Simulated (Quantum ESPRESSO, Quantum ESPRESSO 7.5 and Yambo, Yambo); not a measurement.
## P (buckled honeycomb monolayer): G0W0 on several meshes in Yambo

Aim: the GW shift of P (buckled honeycomb monolayer) against the k mesh.

Program: Quantum ESPRESSO 7.5 and Yambo 5.3.0. Level of theory: PBE and many-body steps on it, plane waves. Results are calculated unless marked as measured.

### Step 1. Starting point

The cell holds 2 atoms: 2 P. Its edges and angles: a = 3.283 Å, b = 3.283 Å, c = 14.000 Å, α = 90.0°, β = 90.0°, γ = 120.0°. Vacuum lies along c.

The structure was relaxed with PBE. The runs that relaxed it are not among those shown.

### Step 2. Empty states on the mesh, 12×12×1 mesh, 178 bands

This step: Quantum ESPRESSO 7.5; DFT, PBE, plane waves, norm-conserving pseudopotentials.

The sums over transitions need many empty states on a uniform mesh; this step solves for them.

pw.in

```
&control
  calculation = 'nscf'
  prefix = 'x'
  outdir = 'o'
  pseudo_dir = 'pseudo'
/
&system
  ibrav = 0
  nat = 2
  ntyp = 1
  ecutwfc = 36.0
  nbnd = 178
  force_symmorphic = .true.
/
&electrons
  conv_thr = 1e-9
  electron_maxstep = 80
  diago_full_acc = .true.
  diago_thr_init = 5e-6
/
ATOMIC_SPECIES
  P 30.974 P.upf
CELL_PARAMETERS angstrom
  3.2833266790 -0.0000000003 0.0000000000
  -1.6416633393 2.8434443131 0.0000000000
  0.0000000000 0.0000000000 14.0000000000
ATOMIC_POSITIONS crystal
  P 0.3333333333 0.6666666667 0.4556478465
  P 0.6666666667 0.3333333333 0.5443521535
K_POINTS automatic
  12 12 1 0 0 0
```

The run is started by

```sh
$ OMP_NUM_THREADS=1 mpirun -n 4 pw.x -nk 4 -in pw.in > pw.out
```

Output:

```text
Program PWSCF v.7.5 starts

     This program is part of the open-source Quantum ESPRESSO suite
     for quantum simulation of materials; please cite
         "P. Giannozzi et al., J. Phys.:Condens. Matter 21 395502 (2009);
         "P. Giannozzi et al., J. Phys.:Condens. Matter 29 465901 (2017);
         "P. Giannozzi et al., J. Chem. Phys. 152 154105 (2020);
     in publications or presentations arising from this work. More details at

     Atomic positions and unit cell read from directory:
     o/x.save/

     Message from routine setup:
[...]
k = 0.0000 0.1925 0.0000 (  3196 PWs)   bands (ev):

[...]
33.7799  34.1277  34.9654  34.9812  35.2625  35.5868  36.6009  36.8966
     [... 11 further rows ...]
    65.9111  66.1177  66.2742  66.7346  67.4827  67.5311  67.7990  67.9885
    68.0125  68.3442

          k = 0.0000 0.2887 0.0000 (  3204 PWs)   bands (ev):

     [... further k-points ...]

     highest occupied, lowest unoccupied level (ev):    -2.5432   -0.6130

     XML data file, pseudopotentials, collected wavefunctions

=------------------------------------------------------------------------------=
   JOB DONE.
=------------------------------------------------------------------------------=
```

Run time: 31 s. Hardware: 4 MPI ranks of Arm Neoverse V1, shared host; peak memory 0.39 GiB.

Numbers from this step:

```
gap                                                           : 1.930 eV
k of the valence top                                          : 0.1667, 0.1667, 0
k of the conduction bottom                                    : 0, 0.3333, 0
least direct gap                                              : 2.197 eV
k points computed                                             : 19
lowest point of the top converged band, above the valence top : 68.6231 eV
```

On this mesh the gap is 1.930 eV.

The density comes from a self-consistent run that is not shown.

### Step 3. Conversion and set-up

This step: Yambo 5.3.0; conversion and set-up on PBE, plane waves, norm-conserving pseudopotentials.

The states are converted to the many-body program's format and the q mesh is built.

The run is started by

```sh
$ (cd o/x.save; p2y > p2y.log; mv SAVE ../..); yambo > setup.log
```

Output:

```text
 Yambo, version 5.3.0

 [02] CORE Variables Setup
 =========================

  [02.01] Unit cells
  ==================

  Cell kind             :  HCP
  Atoms in the cell     :  P
  number of P  atoms    :  2

  List of atomic masses
  Mass of P     :  30.97400

  List of atomic coordinates    : [cc]
  P1       : -0.58266E-10   3.5822       12.055      order 1
  P2       :   3.10229   1.79111  14.40147  order 2

  Alat factors          :   6.20459   5.37333  26.45617 [a.u.]
  Direct lattice volume :  882.0302 [a.u.]
  Direct lattice vectors:  A[ 1 ]  A[ 2 ]  A[ 3 ]
[...]
rlu = crystal or reduced units; cc = cartesian coordinates; iku = interal k-units

 Q [ 1]         [rlu]:  0.000000  0.000000  0.000000
 Q [ 2]         [rlu]: -0.10662E-16  0.83333E-01   0.0000
 Q [ 3]         [rlu]: -0.21324E-16  0.16667       0.0000
[...]
Q [ 8]         [rlu]:  0.083333  0.083333  0.000000
 Q [ 9]         [rlu]:  0.083333  0.166667  0.000000
 Q [10]         [rlu]:  0.083333  0.250000  0.000000
     [... 7 further rows ...]
 Q [18]         [rlu]:  0.250000  0.333333  0.000000
 Q [19]         [rlu]:  0.333333  0.333333  0.000000

  [03.01] X indexes
  =================

   [03.01.01] Sigma indexes
   ========================

 [06] Game Over & Game summary
```

### Step 4. 12×12×1

G0W0 replaces the xc potential by the self-energy, built once from these orbitals. Only a window of levels is corrected, while the sums run over the empty bands that the input names.

This step: G0W0 on PBE, plane waves, norm-conserving pseudopotentials.

gw2.in

```
HF_and_locXC
gw0
dyson
ppa
em1d
rim_cut
rim_w
RandQpts= 3000000
RandGvec= 100 RL
CUTGeo= "slab z"
RandGvecW= 9 RL
EXXRLvcs= 36 Ry
VXCRLvcs= 144 Ry
Chimod= "HARTREE"
% BndsRnXp
 1 | 85 |
%
NGsBlkXp= 9.5 Ry
% LongDrXp
 1 | 1 | 0 |
%
% GbndRnge
 1 | 85 |
%
DysSolver= "n"
ExtendOut
PPAPntXp= 27.21138 eV
% QPkrange
 13 | 13 | 4 | 7 |
 5 | 5 | 4 | 7 |
 1 | 1 | 4 | 7 |
%
```

The run is started by

```sh
$ OMP_NUM_THREADS=1 mpirun -n 4 yambo -F gw2.in -J gw2 -C gw2 > gw2.log
```

Output:

```text
 Yambo, version 5.3.0

 [02] CORE Variables Setup
 =========================

  [... cell, symmetries and grids as in the set-up ...]

  [02.05] Energies & Occupations
  ==============================

  [X] === General ===
  [X] Electronic Temperature                        :  0.000000  0.000000 [eV K]
  [X] Bosonic    Temperature                        :  0.000000  0.000000 [eV K]
  [X] Finite Temperature mode                       : no
  [X] El. density                                   :  0.76509E+23 [cm-3]
  [X] Fermi Level                                   : -2.543191 [eV]

  [X] === Gaps and Widths ===
  [X] Conduction Band Min                           :  1.930210 [eV]
  [X] Valence Band Max                              :  0.000000 [eV]
  [X] Filled Bands                                  :   5
  [X] Empty Bands                                   :    6  178
  [X] Direct Gap                                    :  2.196881 [eV]
  [X] Direct Gap localized at k                     :   5
  [X] Indirect Gap                                  :  1.930210 [eV]
  [X] Indirect Gap between kpts                     :  13   5
  [X] Last valence band width                       :  1.723061 [eV]
  [X] 1st conduction band width                     :  1.801183 [eV]

 [03] Transferred momenta grid and indexing
 ==========================================

 IBZ Q-points                                      :  19
 BZ  Q-points                                      :  144

 K/Q-points units:
 rlu = crystal or reduced units; cc = cartesian coordinates; iku = interal k-units

 Q [ 1]         [rlu]:  0.000000  0.000000  0.000000
 Q [ 2]         [rlu]: -0.10662E-16  0.83333E-01   0.0000
 Q [ 3]         [rlu]: -0.21324E-16  0.16667       0.0000
 Q [ 4]         [rlu]: -0.31986E-16  0.25000       0.0000
 Q [ 5]         [rlu]: -0.42648E-16  0.33333       0.0000
 Q [ 6]         [rlu]: -0.53310E-16  0.41667       0.0000
 Q [ 7]         [rlu]:  0.63972E-16 -0.50000       0.0000
 Q [ 8]         [rlu]:  0.083333  0.083333  0.000000
 Q [ 9]         [rlu]:  0.083333  0.166667  0.000000
 Q [10]         [rlu]:  0.083333  0.250000  0.000000
     [... 7 further rows ...]
 Q [18]         [rlu]:  0.250000  0.333333  0.000000
 Q [19]         [rlu]:  0.333333  0.333333  0.000000

 [04] Coloumb potential Random Integration (RIM)
 ===============================================

 Performing RIM of v_slab

  [04.01] RIM initialization
  ==========================

  * Diagonal components only detected *

  8 x (sBL volume)        :  0.015624 [a.u.]
  sBZ random points       :  3000000
  Points outside the sBZ  :  24000829
  RL volume               :  0.281226 [a.u.]
  Integrated volume       :  0.281217 [a.u.]

  [04.02] RIM integrals
  =====================

  Gamma point sphere radius             :  0.022880 [a.u.]
  Points outside the sphere             :  2398884
  [Int_sBZ(q=0) 1/q^2]*(Vol_sBZ)^(-1/3) =:  6.884856
                                 should be <:  7.795600

  Summary of Coulomb integrals for non-metallic bands |Q|[au] RIM/Bare

  Q [1] 0.100000E-4 0.883172 * Q [2] 0.097444 0.776662
  Q [8] 0.168778 0.920571 * Q [3] 0.194888 0.947118
  Q [9] 0.257813 0.982746 * Q [4] 0.292332 0.992083
  Q [13] 0.337556 0.998876 * Q [10] 0.351339 1.000084
  Q [5] 0.389776 1.002292 * Q [14] 0.424748 1.003307
  Q [11] 0.446544 1.003588 * Q [6] 0.487220 1.003754
  Q [17] 0.506334 1.003765 * Q [15] 0.515625 1.003721
  Q [12] 0.542545 1.003585 * Q [7] 0.584664 1.003414
  Q [18] 0.592729 1.003276 * Q [16] 0.608537 1.003154
  Q [19] 0.675112 1.002701
  Non-periodic chartesian directions : none
  Optical renormalization            :  26.45617 [au]
  Polarizability dimension           : length

 [05] Coloumb potential CutOffslab
 =================================

 Cut directionsZ
 Slab Cutoff:Z
 Symmetry test passed : yes

 [06] Dipoles
 ============

  [06.01] Setup: observables and procedures
  =========================================

 [07] Dynamic Dielectric Matrix (PPA)
 ====================================

[...]
[xc] LIBXC used to calculate xc functional
  PP Number of Atomic Species                      :  1
  NLCC RL compoments                               :  25727
  PP Number of Atomic Species                      :  1
  NLCC RL compoments                               :  25727

 [xc] E_xc :  -3.333626 [Ha]
      E_xc :  -6.667252 [Ry]

  Local XC kind (lXC) : Perdew, Burke & Ernzerhof(X)+Perdew, Burke & Ernzerhof(C)
  Non-Local XC kind (nlXC) : Hartree-Fock

  Corrections @ K [1] :  [eV]
 <4|nlXC|4> = -14.45551 -0.35360E-17 <4|lXC|4> = -12.79541 -0.27984E-28
 <5|nlXC|5> = -14.45551 -0.40378E-17 <5|lXC|5> = -12.79541  0.94408E-16
 <6|nlXC|6> = -7.090604  0.51989E-18 <6|lXC|6> = -11.92299  0.37763E-15
 <7|nlXC|7> = -6.990604  0.12434E-17 <7|lXC|7> = -11.78615 -0.18882E-15

  Corrections @ K [5] :  [eV]
 <4|nlXC|4> = -14.80278 -0.10340E-16 <4|lXC|4> = -12.38721 -0.47204E-15
 <5|nlXC|5> = -13.57681  0.46233E-18 <5|lXC|5> = -11.30253 -0.23602E-15
[...]
Corrections @ K [13] :  [eV]
[...]
<5|nlXC|5> = -13.33632 -0.11009E-16 <5|lXC|5> = -11.02989  0.94408E-16
 <6|nlXC|6> = -6.351552  0.97374E-18 <6|lXC|6> = -10.55221  0.47204E-16
 <7|nlXC|7> = -6.410026 -0.68154E-19 <7|lXC|7> = -11.25558 -0.28323E-15

 [09] Dyson equation: Newton solver
 ==================================

  [09.01] RIM-W interpolation
  ===========================

  [WARNING] RIM-W works only for 2D semiconductors with slab cutoff
  Found compatible q grid: 2D
  q_min[ 1 ]:  0.83333E-01  0.13872E-11   0.0000     [rlu]
   0.083333  0.041667  0.000000 [iku]
  q_min[ 2 ]:  0.10662E-16  0.83333E-01   0.0000     [rlu]
   0.87922E-11  0.83333E-01   0.0000     [iku]
  G-vectors :   9
  G-vectors loaded:   63
  Number of interpolated frequencies:  2

  Evaluating coefficients q = 0
  Evaluating coefficients q = 0

  [09.02] RIM-W integrals
  =======================

  8 x (sBL volume)        :  0.015624 [a.u.]
  sBZ random points       :  3000000
  Points outside the sBZ  :  24000829
  RL volume               :  0.281226 [a.u.]
  Integrated volume       :  0.281217 [a.u.]

  [09.03] RIM integrals
  =====================

  Comparison between head Wc = W - v averages: < Wc > [au] RIM-W/RIM

   < -Wc [Q = 1] > 0.161827E-1 0.184838E-4 * < -Wc [Q = 2] > 0.004505 0.004439
   < -Wc [Q = 3] > 0.001149 0.001138 * < -Wc [Q = 4] > 0.445800E-3 0.442171E-3
   < -Wc [Q = 5] > 0.215870E-3 0.214582E-3 * < -Wc [Q = 6] > 0.120194E-3 0.119658E-3
   < -Wc [Q = 7] > 0.733675E-4 0.731225E-4 * < -Wc [Q = 8] > 0.001572 0.001556
   < -Wc [Q = 9] > 0.606899E-3 0.601980E-3 * < -Wc [Q = 10] > 0.283413E-3 0.281746E-3
   < -Wc [Q = 11] > 0.152593E-3 0.151953E-3 * < -Wc [Q = 12] > 0.906779E-4 0.904098E-4
   < -Wc [Q = 13] > 0.315434E-3 0.313693E-3 * < -Wc [Q = 14] > 0.175880E-3 0.175237E-3
   < -Wc [Q = 15] > 0.105423E-3 0.105172E-3 * < -Wc [Q = 16] > 0.668760E-4 0.667711E-4
   < -Wc [Q = 17] > 0.111334E-3 0.111087E-3 * < -Wc [Q = 18] > 0.725134E-4 0.724089E-4
   < -Wc [Q = 19] > 0.500460E-4 0.499794E-4

  Comparison between head Wc = W - v averages: < Wc > [au] RIM-W/RIM

   < -Wc [G = 1,G`=0] > 0.161827E-1 0.184838E-4 * < -Wc [G = 2,G`=0] >-0.661293E-3  0.00000
   < -Wc [G = 3,G`=0] >-0.661282E-3  0.00000 * < -Wc [G = 4,G`=0] > 0.126377E-4  0.00000
   < -Wc [G = 5,G`=0] > 0.126368E-4  0.00000 * < -Wc [G = 6,G`=0] > 0.178176E-4  0.00000
   < -Wc [G = 7,G`=0] > 0.178201E-4  0.00000 * < -Wc [G = 8,G`=0] >-0.329270E-5  0.00000
   < -Wc [G = 9,G`=0] >-0.329284E-5  0.00000

 [10] G0W0 (W PPA)
 =================

 [  GW  ] Bands range     :    1   85
 [GW/PPA] G damping       :  0.100000 [eV]

 QP @ state[ 1 ] K range:  1  1
 QP @ state[ 1 ] b range:   4   7
 QP @ state[ 2 ] K range:   5   5
 QP @ state[ 2 ] b range:   4   7
 QP @ state[ 3 ] K range:  13  13
 QP @ state[ 3 ] b range:   4   7

  Sc/G bands                                       :    1   85
  Sc/G damping                                     :  0.100000 ev
  Sc bands terminator                              : no
  Sx RL components                                 :   3189

  QP @ state[ 1 ] K range                          :  1  1
  QP @ state[ 1 ] b range                          :   4   7
  QP @ state[ 2 ] K range                          :   5   5
  QP @ state[ 2 ] b range                          :   4   7
  QP @ state[ 3 ] K range                          :  13  13
  QP @ state[ 3 ] b range                          :   4   7
  GF energies kind                                 : Perdew, Burke & Ernzerhof(X)+Perdew, Burke & Ernzerhof(C)
  GF WF`s kind                                     : Perdew, Burke & Ernzerhof(X)+Perdew, Burke & Ernzerhof(C)
  Xs energies kind                                 : Perdew, Burke & Ernzerhof(X)+Perdew, Burke & Ernzerhof(C)
  Xs WF`s kind                                     : Perdew, Burke & Ernzerhof(X)+Perdew, Burke & Ernzerhof(C)

 [14] Game Over & Game summary
```

This step gave:

* G0W0 gap on the points computed: 3.306 eV
* starting gap on the mesh: 1.930 eV
* k of the valence top: 0, 0, 0
* k of the conduction bottom: 0, 0.3333, 0
* least direct G0W0 gap on the computed points: 3.704 eV
* Z at the valence top: 0.7585
* Z at the conduction bottom: 0.7685

The gap on the mesh goes from 1.93 eV to 3.31 eV, a correction of +1.38 eV.

### Step 5. Empty states on the mesh, 6×6×1 mesh, 85 bands

This step: Quantum ESPRESSO 7.5; DFT, PBE, plane waves, norm-conserving pseudopotentials.

Edit pw.in of step 2 so:

```diff
@@ -11,3 +11,3 @@
   ecutwfc = 36.0
-  nbnd = 178
+  nbnd = 85
   force_symmorphic = .true.
@@ -30,2 +30,2 @@
 K_POINTS automatic
-  12 12 1 0 0 0
+  6 6 1 0 0 0
```

The run is started by

```sh
$ OMP_NUM_THREADS=1 mpirun -n 4 pw.x -nk 4 -in pw.in > pw.out
```

Output:

```text
[banner, memory and clock lines left out]
Program PWSCF v.7.5 starts

     Atomic positions and unit cell read from directory:
     o/x.save/

     Message from routine setup:
     using ibrav=0 with symmetry is DISCOURAGED, use correct ibrav instead

     G-vector sticks info

     bravais-lattice index     =            0
     lattice parameter (alat)  =       6.2046  a.u.
     unit-cell volume          =     882.0302 (a.u.)^3
     number of atoms/cell      =            2
     number of atomic types    =            1
     number of electrons       =        10.00
[...]
37.0490  37.3749  37.5278  37.7075  37.7075

          k = 0.0000 0.1925 0.0000 (  3196 PWs)   bands (ev):

[...]
37.0841  37.6285  38.5357  38.6219  39.1506

          k = 0.0000 0.3849 0.0000 (  3216 PWs)   bands (ev):

[...]
32.5312  32.7903  32.9946  33.3210  33.5798  34.2646  34.9935  35.1100
    35.9489  36.1256  36.4976  36.7421  37.2091  37.4419  37.5854  37.8954
    38.6103  38.9334  39.2040  39.2287  39.7214

          k =-0.0000-0.5774 0.0000 (  3244 PWs)   bands (ev):

     [... further k-points ...]

     highest occupied, lowest unoccupied level (ev):    -2.5432   -0.6130

     XML data file, pseudopotentials, collected wavefunctions
```

Elapsed: 5.3 s, on 4 MPI ranks; peak memory 0.27 GiB; 21 s of CPU time.

This step gave:

```yaml
gap: 1.930 eV
k_of_the_valence_top: 0.1667, 0.1667, 0
k_of_the_conduction_bottom: 0, 0.3333, 0
least_direct_gap: 2.197 eV
k_points_computed: 7
lowest_point_of_the_top_converged_band_above_the_valence_top: 40.25 eV
```

On this mesh the gap is 1.930 eV.

[end of part 1 of 2]

[Paths, hosts, dates, memory and timing lines, banners, echoed tables and standing remarks are left out of the program output.]

[Logs are printed without paths, hosts, clocks, repeated set-up lines and the standing remarks that a program may print on its own settings, such as how far it seeks lower states.]

[Runs of the session that timed out or met a known fault of the program may be left out.]

[Hosts, paths, dates, database ids (printed as entryN), source tags and the programs' standing remarks are cut or masked in the printed files.]
